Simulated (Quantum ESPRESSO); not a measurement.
# CO2 (invented, CdI2 type): band edges, effective masses and transport, part 6 of 7

How do electrons and holes move in CO2 (invented, CdI2 type)? Find the band edges, their curvature and the transport coefficients against doping.

Quantum ESPRESSO 7.5; DFT PBEsol, scalar-relativistic, plane waves, GBRV ultrasoft pseudopotentials.

So far. Step 4 (Ground state): At this level the gap is 4.79 eV on the k-mesh of the self-consistent run, which can miss the band edges. Step 6 (Bands along a path): On this path the gap is indirect, 4.78 eV, with the valence top between Γ and M and the conduction bottom at M. The least direct gap is 5.22 eV. The relaxed cell has a = 2.348, c = 5.104 Å (conventional setting).

### 9. Curvature at the band edges

The curvature is taken from levels at small steps around each extremum, in 13 directions and at two step lengths.

The input, bands.in:

```
&CONTROL
  verbosity = 'high'
  calculation = 'bands'
  prefix      = 'x'
  outdir      = './tmp'
  pseudo_dir  = './pseudo'
/
&SYSTEM
  nbnd = 17
  ibrav       = 0
  nat         = 3
  ntyp        = 2
  ecutwfc     = 45.0
  ecutrho     = 270.0
  occupations = 'fixed'
/
&ELECTRONS
  diago_full_acc = .true.
  diago_thr_init = 1.0d-9
  conv_thr         = 1.0d-12
  mixing_beta      = 0.7
  electron_maxstep = 100
/
ATOMIC_SPECIES
 C      12.0110  C.upf
 O      15.9990  O.upf
CELL_PARAMETERS angstrom
     2.348070461    0.000000000    0.000000000
    -1.174035231    2.033488669    0.000000000
     0.000000000    0.000000000    5.103641151
ATOMIC_POSITIONS crystal
 C      0.000000000   0.000000000   0.000000000
 O      0.333333333   0.666666667   0.171556534
 O      0.666666667   0.333333333   0.828443466
K_POINTS crystal
 159
   0.000000000 -0.500000000  0.000000000 1
   0.014948281 -0.507474141  0.000000000 1
   0.000000000 -0.487054409  0.000000000 1
   0.000000000 -0.500000000  0.032490789 1
   0.010570031 -0.496131100  0.000000000 1
   0.010570031 -0.514438931  0.000000000 1
   0.010570031 -0.505285015  0.022974457 1
   0.010570031 -0.505285015 -0.022974457 1
      [... 151 more points cut here ...]
```

Launch:

```sh
OMP_NUM_THREADS=1 mpirun -n 4 pw.x -nk 4 -in bands.in > bands.out
```

What it wrote:

```text
[banner, memory and clock lines left out]
Program PWSCF v.7.5

     Atomic positions and unit cell read from directory:
     ./tmp/x.save/

     Message from routine setup:
     using ibrav=0 with symmetry is DISCOURAGED, use correct ibrav instead

     G-vector sticks info

     bravais-lattice index     =            0
     lattice parameter (alat)  =       4.4372  a.u.
     unit-cell volume          =     164.4484 (a.u.)^3
     number of atoms/cell      =            3
     number of atomic types    =            2
     number of electrons       =        16.00
     number of Kohn-Sham states=           17
     kinetic-energy cutoff     =      45.0000  Ry
     charge density cutoff     =     270.0000  Ry
     Exchange-correlation= SLA  PW   PSX  PSC
                           (   1   4  10   8   0   0   0)

     celldm(1)=   4.437210  celldm(2)=   0.000000  celldm(3)=   0.000000
     celldm(4)=   0.000000  celldm(5)=   0.000000  celldm(6)=   0.000000

     crystal axes: (cart. coord. in units of alat)
               a(1) = (   1.000000   0.000000   0.000000 )
               a(2) = (  -0.500000   0.866025   0.000000 )
               a(3) = (   0.000000   0.000000   2.173547 )

     reciprocal axes: (cart. coord. in units 2 pi/alat)
               b(1) = (  1.000000  0.577350 -0.000000 )
               b(2) = (  0.000000  1.154701  0.000000 )
               b(3) = (  0.000000 -0.000000  0.460077 )

     PseudoPot. # 1 for C  read from file:
     ./pseudo/C.upf
     Pseudo is Ultrasoft + core correction, Zval =  4.0
     Using radial grid of  721 points,  4 beta functions with:
                l(1) =   0
                l(2) =   0
                l(3) =   1
                l(4) =   1
     Q(r) pseudized with  8 coefficients,  rinner =    1.100   1.100   1.100

     PseudoPot. # 2 for O  read from file:
     ./pseudo/O.upf
     Pseudo is Ultrasoft + core correction, Zval =  6.0
     Using radial grid of  737 points,  5 beta functions with:
                l(1) =   0
                l(2) =   0
                l(3) =   1
                l(4) =   1
                l(5) =   2
     Q(r) pseudized with  8 coefficients,  rinner =    0.900   0.900   0.900
                                                       0.900   0.900

     atomic species   valence    mass     pseudopotential
     C                 4.00    12.01100     C ( 1.00)
     O                 6.00    15.99900     O ( 1.00)

     12 Sym. Ops., with inversion, found

   Cartesian axes

     site n.     atom                  positions (alat units)
         1        C      tau(   1) = (   0.0000000   0.0000000   0.0000000  )
         2        O      tau(   2) = (  -0.0000000   0.5773503   0.3728862  )
         3        O      tau(   3) = (   0.5000000   0.2886751   1.8006607  )

   Crystallographic axes

     site n.     atom                  positions (cryst. coord.)
         1        C      tau(   1) = (  0.0000000  0.0000000  0.0000000  )
         2        O      tau(   2) = (  0.3333333  0.6666667  0.1715565  )
         3        O      tau(   3) = (  0.6666667  0.3333333  0.8284435  )

     number of k points=   159
                       cart. coord. in units 2pi/alat
        k(    1) = (   0.0000000  -0.5773503   0.0000000), wk =   0.0125786
        k(    2) = (   0.0149483  -0.5773503   0.0000000), wk =   0.0125786
        k(    3) = (   0.0000000  -0.5624020   0.0000000), wk =   0.0125786
        k(    4) = (   0.0000000  -0.5773503   0.0149483), wk =   0.0125786
        k(    5) = (   0.0105700  -0.5667802   0.0000000), wk =   0.0125786
        k(    6) = (   0.0105700  -0.5879203   0.0000000), wk =   0.0125786
        [...]

                       cryst. coord.
        k(    1) = (   0.0000000  -0.5000000   0.0000000), wk =   0.0125786
        k(    2) = (   0.0149483  -0.5074741   0.0000000), wk =   0.0125786
        k(    3) = (   0.0000000  -0.4870544   0.0000000), wk =   0.0125786
        k(    4) = (   0.0000000  -0.5000000   0.0324908), wk =   0.0125786
        k(    5) = (   0.0105700  -0.4961311   0.0000000), wk =   0.0125786
        k(    6) = (   0.0105700  -0.5144389   0.0000000), wk =   0.0125786
        [...]

     Dense  grid:    12357 G-vectors     FFT dimensions: (  24,  24,  54)

     Smooth grid:     6761 G-vectors     FFT dimensions: (  20,  20,  45)

     Dynamical RAM for                 wfc:       0.22 MB

     Dynamical RAM for     wfc (w. buffer):       0.22 MB

     Dynamical RAM for           str. fact:       0.38 MB

     Dynamical RAM for           local pot:       0.00 MB

     Dynamical RAM for          nlocal pot:       0.43 MB

     Dynamical RAM for                qrad:       1.88 MB

     Dynamical RAM for          rho,v,vnew:       1.28 MB

     Dynamical RAM for           G-vectors:       0.76 MB

     Dynamical RAM for          h,s,v(r/c):       0.05 MB

     Dynamical RAM for          <psi|beta>:       0.01 MB

     Dynamical RAM for                 psi:       0.43 MB

     Dynamical RAM for                hpsi:       0.43 MB

     Dynamical RAM for                spsi:       0.43 MB

     Dynamical RAM for      wfcinit/wfcrot:       0.44 MB

     Dynamical RAM for           addusdens:       5.23 MB

     Check: negative core charge=   -0.000004

     The potential is recalculated from file :
     ./tmp/x.save/charge-density

     Starting wfcs are   12 randomized atomic wfcs +    5 random wfcs

     Band Structure Calculation
     Davidson diagonalization with overlap

     Computing kpt #:     1  of    40 on this pool

     Computing kpt #:     2  of    40 on this pool

     Computing kpt #:     3  of    40 on this pool

     Computing kpt #:     4  of    40 on this pool

     Computing kpt #:     5  of    40 on this pool

     Computing kpt #:     6  of    40 on this pool

     Computing kpt #:     7  of    40 on this pool

     Computing kpt #:     8  of    40 on this pool

     Computing kpt #:     9  of    40 on this pool

     Computing kpt #:    10  of    40 on this pool

     Computing kpt #:    11  of    40 on this pool

     Computing kpt #:    12  of    40 on this pool

     Computing kpt #:    13  of    40 on this pool

     Computing kpt #:    14  of    40 on this pool

     Computing kpt #:    15  of    40 on this pool

     Computing kpt #:    16  of    40 on this pool

[...]
Computing kpt #:    33  of    40 on this pool

     Computing kpt #:    34  of    40 on this pool

     Computing kpt #:    35  of    40 on this pool

     Computing kpt #:    36  of    40 on this pool

     Computing kpt #:    37  of    40 on this pool

     Computing kpt #:    38  of    40 on this pool

     Computing kpt #:    39  of    40 on this pool

     Computing kpt #:    40  of    40 on this pool

     ethr =  1.00E-09,  avg # of iterations = 24.3

     End of band structure calculation

          k = 0.0000-0.5774 0.0000 (   844 PWs)   bands (ev):

   -15.0851 -13.2830  -6.6024  -4.3926  -0.9304   1.3629   3.9892   4.2263
     9.4432  12.9341  14.6270  16.2370  20.3525  22.5450  23.3995  28.6632
    30.9550

          k = 0.0149-0.5774 0.0000 (   840 PWs)   bands (ev):

   -15.0814 -13.2813  -6.6036  -4.3883  -0.9481   1.3583   3.9943   4.2129
     9.4581  12.9506  14.6245  16.2358  20.3600  22.5473  23.4043  28.6624
    30.9533

          k = 0.0000-0.5624 0.0000 (   846 PWs)   bands (ev):

   -15.1137 -13.2642  -6.6015  -4.3725  -0.9264   1.3559   3.9917   4.2278
     9.4464  12.9362  14.6241  16.2338  20.3373  22.5216  23.4442  28.6490
    30.9683

          k = 0.0000-0.5774 0.0149 (   846 PWs)   bands (ev):

   -15.0851 -13.2831  -6.6027  -4.3929  -0.9304   1.3643   3.9891   4.2261
     9.4433  12.9354  14.6272  16.2312  20.3595  22.5343  23.4037  28.6552
    30.8293

     [... levels at further points cut ...]
          k = 0.2341 0.3583-0.0173 (   842 PWs)   bands (ev):

   -16.6316 -12.6033  -5.1956  -3.7305  -0.9269   0.8265   2.7522   4.6437
    11.3321  13.4795  14.5719  15.6022  19.2211  24.1367  25.1254  26.3885
    30.7354

     XML data file, pseudopotentials, collected wavefunctions
```

The job ended after 4 s (4 MPI ranks of Arm Neoverse V1, shared host; peak memory 0.08 GiB).

This step gave:

* gap: 4.781 eV
* least direct gap at the extrema: 5.217 eV

Principal masses from central differences at 0.008 and 0.03 1/Å; none where several bands meet, where no mass tensor could be fitted or where the gap at the point is too small for a parabola; 0.04 and 0.08 1/Å away from Γ, extrapolated to zero step, since the plane-wave count jumps with k. Band extrema:

```
      band           point      k1      k2       k3  valleys in the zone  degeneracy  E - E_VBM (eV)  direct gap there (eV)  m1 (m_e)  m2 (m_e)  m3 (m_e)  DOS mass of one valley (m_e)  conductivity mass (m_e)  non-parabolicity (1/eV)
conduction               M       0     0.5        0                    3           1           4.781                  5.217     0.408      1.87      56.1                           3.5                    0.999                        -
   valence  (0,0.19,-0.11)       0  0.1869  -0.1117                    6           1               0                  6.253         -         -         -                             -                        -                        -
   valence        Γ-K 0.65  0.2168  0.2168        0                    6           1         -0.0086                  6.735      1.54      2.11      4.59                          2.47                     2.24                        -
```

Cartesian directions of the cell. Directional masses, by row:

```
      band           point  branch from the edge  offset from the edge (eV)  m along 100 (m_e)  m along 010 (m_e)  m along 001 (m_e)  m along 110 (m_e)  m along 101 (m_e)  m along 011 (m_e)  m along 111 (m_e)
conduction               M                     1                          0              0.408               1.88               46.1              0.671              0.809               4.38               1.03
   valence  (0,0.19,-0.11)                     1                          0              0.301               2.15                  -              0.528              0.602               4.27              0.791
   valence        Γ-K 0.65                     1                          0               1.94               1.66               4.58               1.57               2.84               2.38               2.03
```

The refined gap is 4.781 eV, 8 meV under the value on the ground-state mesh, which misses an extremum.

(Continued in part 7 of 7.)

[Launcher and loader lines and one remark on files are left out of these logs.]

[Logs are printed without paths, hosts, clocks, repeated set-up lines and the standing remarks that a program may print on its own settings, such as how far it seeks lower states.]

[Hosts, paths, dates, database ids (printed as entryN), source tags and the programs' standing remarks are cut or masked in the printed files.]
